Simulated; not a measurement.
# Ta(110): dipole of the cell against applied field, fitted and tested on a withheld row

System: Ta(110), 6 Ta in the cell. Cell as run: a = 2.867, b = 2.867, c = 29.703 Å, angles 90.0, 90.0, 70.5°, 6 atoms. From the study “How Ta(110) screens a field”.

Method: plane-wave DFT, r2SCAN, built-in PAW; screening of a field by a metal slab. The program's warnings: vacuum below Fermi and xc potential rough in thin density. The atoms are held at bulk positions with the tabulated experimental lattice constant.

Results; the value marked ? is withheld:

| applied field (V/Å) | dipole of the cell (e·Å) |
| --- | --- |
| -0.2 | -0.1380 |
| -0.1 | ? |
| -0.05 | -0.0345 |
| 0 | 0.0000 |
| 0.05 | 0.0345 |
| 0.1 | 0.0690 |
| 0.2 | 0.1380 |
| 0.4 | 0.2761 |

Q: Fit the rows given and predict the dipole of the cell at applied field = -0.1 V/Å.

**Law.** In a weak field the induced dipole is proportional to the field, so the points should lie on a straight line whose intercept is the permanent dipole. In symbols, p = c0 + c1 F, with dipole of the cell in e·Å.

**Fit.** Least squares on 7 rows: the means are 0.0714286 for F and 0.0493 for the value; the sums about the means are Sxx = 0.219286 and Sxy = 0.15134. So c1 = Sxy/Sxx = 0.69015 and c0 = 0.0493 − c1 × 0.0714286 = 3.5831e-6.

| applied field (V/Å) | computed | fit | computed − fit |
| --- | --- | --- | --- |
| -0.2 | -0.1380 | -0.13803 | 0.00003 |
| -0.05 | -0.0345 | -0.03450 | 0.00000 |
| 0 | 0.0000 | 0.00000 | 0.00000 |
| 0.05 | 0.0345 | 0.03451 | -0.00001 |
| 0.1 | 0.0690 | 0.06902 | -0.00002 |
| 0.2 | 0.1380 | 0.13803 | -0.00003 |
| 0.4 | 0.2761 | 0.27606 | 0.00004 |

The slope, 0.69 e Å²/V, is the response of the cell; times 14.40 eV Å it is a polarisability volume α of 9.94 Å³. Over the cell's area of 7.747 Å², 4πα/A = 16.1 Å, which in a slab model is d (1 − 1/ε).

**Prediction.** At applied field = -0.1 V/Å the law predicts -0.06901 e·Å. The computed value is -0.0690 e·Å, within one unit of its last digit of the prediction. The row lies between fitted rows, so this is an interpolation. The miss is of the size of the rounding of the printed values.

Wall times in the study that this comes from, which may hold more runs than are used here (SCF, r2SCAN, Ta, 6 atoms, k-mesh 18×18×1, cutoff 500 eV): 8 runs, 59 to 90 s each, on 4 threads of Arm Neoverse V2, shared host.

[Hosts, paths, dates, database ids (printed as entryN), source tags and the programs' standing remarks are cut or masked in the printed files.]

[Maps of the electrostatic potential energy from the program leave out the sawtooth potential of an applied field or a dipole correction, so their vacuum need not be flat; planar profiles and work functions include it.]
